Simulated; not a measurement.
# CdO monolayer under biaxial strain in the plane of the sheet, part 3 of 3

Aim: how do the optical modes of CdO monolayer shift and split under this strain?

DFT LDA, scalar-relativistic, plane waves, PAW; PAW set soft_1.

So far, highest optical mode at the zone centre (no LO-TO term) (cm⁻¹): step 4 (modes at rest) 454; step 6 (strain 5 %) 320.

## Step 7: Ground state of a member: biaxial strain of -3 % in the plane of the sheet

The cell takes a biaxial strain of -3 % in the plane of the sheet. The cell is held, and symmetry fixes the atoms.

input.yaml

```yaml
crystal:
  lattice:
    - [3.4658764477, 0.0, 0.0]
    - [-1.7329382239, 3.0015370501, 0.0]
    - [0.0, 0.0, 23.8]
  atoms:
    - { symbol: Cd, position: [0.3333333333, 0.6666666667, 0.4201680672] }
    - { symbol: O, position: [0.6666666667, 0.3333333333, 0.4201680672] }
  periodic: [true, true, false]
kpoints:
  mp_grid: { grid: [9, 9, 1] }
hamiltonian:
  xc: lda
  pseudopotentials: { kind: paw, paw: { folder: soft_1 }, xc_functional: pbe }
scf:
  occupations: { method: gaussian, width: 0.02 }
output:
  forces: true
  stress: true
  eigenvalues: true
```

Started as:

```console
$ dft run input.yaml --threads 4 --pin off --max-ram 16384MiB --backend cpu --events-out ev --progress --plain --runs-dir out
```

Numbers of over 12 decimals in the logs are rounded to 6 here.

Log:

```text
[...]
Crystal: 2 atoms, lattice volume = 247.590 Å³
Basis set: ecut = 420 eV, 4801 PW (Γ)
Bands: 17, of which v1, the nominal top of the filled ones, is band 13 counted from 1 (12 counted from 0)
Symmetry: 12 space group operations
[...]
k-points: 12 of 81 (time reversal used)
[...]
k-point 1: bands = [... 9 lower, -11.4421, -7.5132, -5.6022, -5.0818, -3.5488, -0.9905 (-0.9906°), 0.1876, 0.5868]
  k-point 2: bands = [... 9 lower, -11.3787, -7.0416, -6.7794, -5.7114, -2.5077, -0.6616 (-0.6617°), 0.8330, 1.1620]
  k-point 11: bands = [... 9 lower, -10.6316, -8.8843, -8.8233, -5.9464, 1.1041, 1.4485, 2.6738, 3.6018]
  ° read free of the cell's end (the report's vacuum.weakly_bound_levels)
[key lines of the parts left out:]
SCF converged after 10 iterations
Free energy (F): -8671.759258 eV
Fermi energy:    -4.542990 eV
P = ½ c Tr σ = 4.9230 N/m
```

Elapsed: 1.7 s, on 4 threads of Arm Neoverse V1, shared host; peak memory 0.43 GiB; 5.8 s of CPU time.

This step gave:

- gap on the k-mesh: 0.5819 eV
- area per atom: 5.201 Å²

The forces vanish by symmetry.

## Step 8: Modes of this member: biaxial strain of -3 % in the plane of the sheet

The zone-centre modes follow for biaxial strain of -3 % in the plane of the sheet.

input.yaml: that of step 7 with these lines changed.

```diff
@@ -15,6 +15,6 @@
 scf:
-  occupations: { method: gaussian, width: 0.02 }
+  occupations: { method: fixed }
 output:
-  forces: true
-  stress: true
   eigenvalues: true
+phonons:
+  method: dfpt
```

Log:

```text
[...]
Crystal: 2 atoms, lattice volume = 247.590 Å³
Basis set: ecut = 420 eV, 4801 PW (Γ), exchange–correlation on 48×48×320 points (8 copies of the dense FFT grid, shifted against one another)
Bands: 17, of which v1, the nominal top of the filled ones, is band 13 counted from 1 (12 counted from 0)
Symmetry: 12 space group operations
[...]
k-point 2: bands = [... 9 lower, -11.3788, -7.0418, -6.7796, -5.7115, -2.5079, -0.6626 (-0.6626°), 0.8387, 1.1820]
  k-point 24: bands = [... 9 lower, -11.2275, -8.2744, -7.3750, -6.2917, -0.4794, 0.1819, 2.5183, 2.7196]
  ° read free of the cell's end (the report's vacuum.weakly_bound_levels)
[...]
ASR residual: 7.257e-5 → 0.000e0 eV/Å²; symmetrization residual: 7.518e-6 eV/Å²
[...]
ASR residual per site (eV/Å²): 2.34e-5 7.26e-5
  Γ frequencies (cm⁻¹): 0.00 0.00 0.00 121.96 540.17 540.17
[...]
[key lines of the parts left out:]
SCF converged after 13 iterations
Free energy (F): -8671.759216 eV
Fermi energy:    -4.834345 eV
```

Elapsed: 14 s, on 4 threads; peak memory 0.68 GiB.

This step gave:

| Item | Value |
| --- | --- |
| sum-rule residual before enforcement | 7.26e-5 eV/Å² |
| highest optical mode at the zone centre (no LO-TO term) | 540.2 cm⁻¹ |
| lowest optical zone-centre mode | 122.0 cm⁻¹ |

Without the LO-TO term. Patterns of degenerate modes are one choice out of their space. The modes at Γ (shares of kinetic energy by element, %):

```tsv
mode	frequency (cm⁻¹)	symmetry	Cd %	O %
1	0.0	acoustic	88	12
2	0.0	acoustic	88	12
3	0.0	acoustic	88	12
4	122.0	A2''	12	88
5	540.2	E'	12	88
6	540.2	E'	12	88
```

Displacements in mode 4 (122.0 cm⁻¹), the largest set to 1:
```
Cd1  0.00  0.00 -0.14
O2   0.00  0.00  1.00
```

Displacements in mode 5 (540.2 cm⁻¹), the largest set to 1:
```
Cd1  0.00 -0.14  0.00
O2   0.00  1.00  0.00
```

The lowest optical mode is real, 122 cm⁻¹, and the highest lies at 540.2 cm⁻¹.

Between step 4 and this run (strain -3 %) the value for the highest optical mode at the zone centre (no LO-TO term) moves from 454 cm⁻¹ to 540 cm⁻¹ (+19 %).

## Step 9: The series together

The members are set side by side, also those not shown above.

Energies are extrapolated to zero smearing, and E0 is that at rest; the cell is clamped and the atoms are relaxed. State of the crystal along the series:

```tsv
strain (%)	E - E0 (meV/atom)	gap on mesh (eV)
-3	46.85	0.5819
-2	20.07	0.6269
-1	4.825	0.6638
0	0	0.6929
1	4.542	0.7147
2	17.45	0.7296
3	37.88	0.7385
4	65.03	0.7415
5	98.19	0.7387
```

Optical modes are counted from below at rest and tracked from member to member by their patterns, and modes that stay within 0.3 cm⁻¹ of each other stand once; labels, where given, are those at rest; the cell is clamped and the atoms are relaxed. Optical modes along the series:

```tsv
strain (%)	optical mode 1 A2'' (cm⁻¹)	optical mode 2 E' (cm⁻¹)
-3	122	540.2
-2	149.7	510.9
-1	170	482.1
0	185.5	453.9
1	197.7	426.2
2	207.3	399.1
3	214.8	372.4
4	220.7	346.2
5	225.2	320.3
```

Value and slope at zero strain of a cubic (a lower polynomial where under five rows exist) through the rows within 2 % of rest. Slopes at rest:

```tsv
mode	frequency (cm⁻¹)	shift per percent of strain (cm⁻¹)
optical mode 1 A2''	185.6	13.65
optical mode 2 E'	453.9	-27.94
```

## Step 10: Summary of results

| Property | Result |
| --- | --- |
| members | 9 |
| highest optical mode at the zone centre (no LO-TO term), at rest | 453.9 cm⁻¹ |
| optical mode 1 A2'', shift per percent | 13.65 cm⁻¹ |
| optical mode 2 E', shift per percent | -27.94 cm⁻¹ |

In words: Within 2 % of rest optical mode 1 A2'' bends away from a straight line, so a single slope holds only near rest. The fastest shift in the table of slopes is -27.9 cm⁻¹ for each percent (optical mode 2 E'). These are harmonic frequencies at zero temperature: anharmonic shifts, linewidths and thermal expansion are left out. The starting cell was built on a prototype and not taken from a measurement. The PAW files were made for PBE; the program adapts parts of them to the functional of the run, but their partial waves stay those of PBE, an approximation that was not tested in this session. Only the zone centre was solved, so an instability at another wavevector cannot show here. In a sheet the LO-TO splitting vanishes at the zone centre, so no such term is missing here.

[Logs are printed without paths, hosts, clocks, repeated set-up lines and the standing remarks that a program may print on its own settings, such as how far it seeks lower states.]

[Hosts, paths, dates, database ids (printed as entryN), source tags and the programs' standing remarks are cut or masked in the printed files.]
